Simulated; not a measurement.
# Surface energy of unrelaxed Ta(111) from slab energies against layer number

The surface energy of a crystal face enters estimates of crystal shape, wetting and cleavage. A slab calculation gives it only as the small remainder after a large bulk energy has been removed, so the way the bulk part is removed matters. Here it is removed for body-centred cubic tantalum by a straight line through five slabs and by the difference of two slabs. A thicker slab, withheld from the fit, tests the result.

## The law and its two uses

Let a slab of $N$ layers, with one atom a layer in the surface cell, be thick enough to be bulk-like inside. Each added layer then costs the bulk energy $e_b$, and the two faces, equivalent by inversion, cost $\gamma A$ each:

$$E(N)=2\gamma A+Ne_b .$$

Subtracting a fixed reference energy for each layer gives

$$\Delta E(N)=E(N)-Ne_{\rm ref}=2\gamma A+N(e_b-e_{\rm ref}).$$

The choice of $e_{\rm ref}$ changes the slope $b=e_b-e_{\rm ref}$ and leaves the intercept alone. If $e_b$ came from a separate bulk run with an error $\delta$, $\gamma$ would drift by $N\delta/2A$ in size as the slab thickened. Taking the slope from the slabs avoids this.

Least squares puts the line through the mean point $(\bar X,\bar Y)$ of $N$ and $\Delta E$, with

$$b=\frac{S_{xy}}{S_{xx}},\qquad 2\gamma A=\bar Y-b\bar X .$$

The incremental method takes the slope from two slabs alone. For slabs $m$ layers apart, an error $\delta$ in their energy difference becomes $\delta/m$ in the slope and $N\delta/m$ in $2\gamma A$.

| quantity | symbol | value | unit | origin |
| --- | --- | --- | --- | --- |
| area of the surface cell (one atom a layer) | $A$ | 18.98 | Å² | from the cell |
| layers of the withheld slab | $N^*$ | 13 | – | setting of the series |
| reference energy a layer, taken off N times to keep the numbers short | $e_{\rm ref}$ | −9932.33 | eV | chosen round value near the bulk energy an atom |
| ΔE at 8 layers (from the table) | $\Delta E_{8}$ | 7953.7 | meV | computed [1] |
| ΔE at 10 layers (from the table) | $\Delta E_{10}$ | 8099.6 | meV | computed [1] |

[1] Computed: unnamed code, plane-wave DFT, PBE, built-in PAW.

Constants: $e$ = 1.6022×10⁻¹⁹ C.

## The fitted line

The slab energies are computed with plane-wave density-functional theory and the PBE functional. All atoms sit on bulk sites.

Slab energies less N e_ref; u = N less its mean, w = ΔE less its mean; the sums of the last two columns are S_xx and S_xy (computed: unnamed code, plane-wave DFT, PBE, built-in PAW):

| row | N | ΔE (meV) | u | w | u² | u·w |
| --- | --- | --- | --- | --- | --- | --- |
| 1 | 4 | 8099.8 | −2.6 | 180.50 | 6.760 | −469.30 |
| 2 | 5 | 7713.0 | −1.6 | −206.30 | 2.560 | 330.08 |
| 3 | 6 | 7730.4 | −0.6 | −188.90 | 0.360 | 113.34 |
| 4 | 8 | 7953.7 | 1.4 | 34.40 | 1.960 | 48.16 |
| 5 | 10 | 8099.6 | 3.4 | 180.30 | 11.560 | 613.02 |
| sum | 33 | 39596.5 |  |  | 23.200 | 635.30 |
| mean | 6.6 | 7919.30 |  |  |  |  |

The slope is

$$b=\frac{635.30\ \text{meV}}{23.200}=27.38\ \text{meV a layer},$$

and the intercept is

$$2\gamma A=7919.30-27.38\times6.6=7738.59\ \text{meV}.$$

Half of this is the cost of one surface atom's area:

$$\gamma A=\frac{7738.59\times10^{-3}}{2}=3.87\ \text{eV}.$$

With $1\ \text{eV}=1.6022\times10^{-19}\ \text{J}$ and $1\ \text{Å}^{-2}=10^{20}\ \text{m}^{-2}$,

$$\gamma=\frac{7738.59\times10^{-3}}{2\times18.98}\times1.6022\times10^{-19}\times10^{20}=3.27\ \text{J/m}^2 .$$

## What the residuals say

Residuals of the line, ΔE less (intercept + slope × N) (arithmetic):

| N | ΔE | line | residual |
| --- | --- | --- | --- |
| 4 | 8099.8 | 7848.11 | 251.69 |
| 5 | 7713.0 | 7875.49 | −162.49 |
| 6 | 7730.4 | 7902.87 | −172.47 |
| 8 | 7953.7 | 7957.63 | −3.93 |
| 10 | 8099.6 | 8012.39 | 87.21 |

The root of the sum of squared residuals over $n-2=3$ gives a scatter $s=210$ meV. In least squares the errors of $\bar Y$ and $b$ are independent, with variances $s^2/n$ and $s^2/S_{xx}$, so the intercept has the standard error $s\sqrt{1/n+\bar X^2/S_{xx}}$. For $\gamma$ this means

$$\sigma_\gamma=\frac{210\sqrt{1/5+6.6^2/23.200}\times10^{-3}}{2\times18.98}\times1.6022\times10^{-19}\times10^{20}=0.13\ \text{J/m}^2 .$$

The calculations are deterministic, so this is a yardstick for the misfit of the law, not a probability. The residuals are also not random: both ends lie above the line and the middle lies below it. The 4-layer slab, high at the thin end, tilts the line towards too small a slope. A still thinner slab, left out of the fit, continues the rise.

Further members of the series, neither fitted nor withheld (too thin for a bulk-like middle) (computed: unnamed code, plane-wave DFT, PBE, built-in PAW):

| N | ΔE (meV) | ΔE less the line (meV) |
| --- | --- | --- |
| 3 | 8226.7 | 405.9 |

Geometry gives a reason to distrust the thin end. In this lattice, with cube edge $a$, the (111) layers are $a/(2\sqrt3)$ apart, about 1 Å. Some nearest neighbours lie straight along the surface normal at $\sqrt3a/2$, which is three layers away. An atom therefore needs three layers on each side to have all its nearest neighbours, and the thinnest slab containing such an atom has seven layers. The objection to the 3-layer slab applies also to those of 4, 5 and 6 layers. Only two of the fitted slabs have any fully coordinated atoms.

## The incremental method

From the two thickest fitted slabs,

$$b_{\rm inc}=\frac{8099.6-7953.7}{10-8}=72.95\ \text{meV a layer},$$

$$\gamma_{\rm inc}=\frac{(8099.6-10\times72.95)\times10^{-3}}{2\times18.98}\times1.6022\times10^{-19}\times10^{20}=3.11\ \text{J/m}^2 .$$

This is 0.16 J/m² below the fitted value, slightly more than $\sigma_\gamma$. An error of 10 meV in the energy difference would move $\gamma_{\rm inc}$ by about 0.02 J/m².

The method is erratic for thin slabs. The step from 4 to 5 layers changes $\Delta E$ by about −390 meV and that from 5 to 6 by about 17 meV. From 6 to 8 layers the rise is about 110 meV a layer, before the 73 found above.

## The withheld slab

The fitted line predicts, for 13 layers,

$$\Delta E^*=7738.59+27.38\times13=8094.5\ \text{meV}.$$

The standard error of a prediction includes the scatter of the new slab itself:

$$\sigma_{\rm pred}=210\sqrt{1+\frac15+\frac{(13-6.6)^2}{23.200}}=360\ \text{meV}.$$

| quantity | this estimate | held against | unit | estimate less reference |
| --- | --- | --- | --- | --- |
| ΔE of the slab of 13 layers | 8094.5 | 8358.0 (a) | meV | −260 |

(a) Full calculation of the withheld slab, by the program, plane-wave DFT, PBE, built-in PAW.

The reference is a full calculation of the 13-layer slab at the same level, so it tests the straight line and not the functional. The prediction is about 260 meV too low. That is within the standard error, but the test is weak: the standard error is larger than the whole computed rise in $\Delta E$ from 10 to 13 layers.

The difference method does better here. Three more layers at 73 meV each would add about 220 meV to the 10-layer value; the full calculation adds about 260 meV, leaving a miss of about 40 meV. The main cause of the fitted line's miss is therefore its small slope, inherited from the thin end. Standing electron waves across the film may contribute to the scatter, but half a wave about the fitted line does not explain a deviation that is still growing at 13 layers.

From 10 to 13 layers the computed slope is about 86 meV a layer. At 10 layers, each extra meV in the slope lowers $\gamma$ by about 0.004 J/m², so this slope would take $\gamma$ roughly 0.06 J/m² below the incremental value. The straight line through all five slabs gives 3.27 J/m², but the thicker slabs favour a value of about 3.1 J/m².

## Using the number

For ideal cleavage, in which the crystal is separated rigidly, the unrelaxed energy is the right quantity and the work is $2\gamma$, about 6 J/m². An error of 0.2 J/m² in $\gamma$ is tolerable there, because plastic work in a ductile metal such as tantalum far exceeds the surface term in a real fracture.

An equilibrium crystal shape is more demanding. It depends on differences between faces, which can be as small as a tenth of a J/m², so each $\gamma$ should be good to a few hundredths. The present value is not. That use needs a fit restricted to slabs well above seven layers, and relaxed outer layers, which will lower $\gamma$ noticeably on a face as open as this one. PBE tends to understate the surface energies of metals. This error is opposite in sign to that from neglecting relaxation, and more layers cannot remove it.

Wall times in the study that this comes from, which may hold more runs than are used here (SCF, PBE, Ta, k-mesh 10×10×1, cutoff 420 eV):

| atoms | hardware | wall time |
| --- | --- | --- |
| 1 | 2 threads of Arm Neoverse N1, shared host | 13 s |
| 2 | 2 threads of Arm Neoverse N1, overloaded host | 20 s |
| 3 | 2 threads of Arm Neoverse N1, shared host | 24 s |
| 4 | 2 threads of Arm Neoverse N1, shared host | 32 s |
| 5 | 2 threads of Arm Neoverse N1, shared host | 48 s |
| 6 | 2 threads of Arm Neoverse N1, shared host | 59 s |
| 8 | 2 threads of Arm Neoverse N1, shared host | 87 s |
| 10 | 2 threads of Arm Neoverse N1, shared host | 1.7 min |
| 13 | 2 threads of Arm Neoverse N1, shared host | 3.1 min |
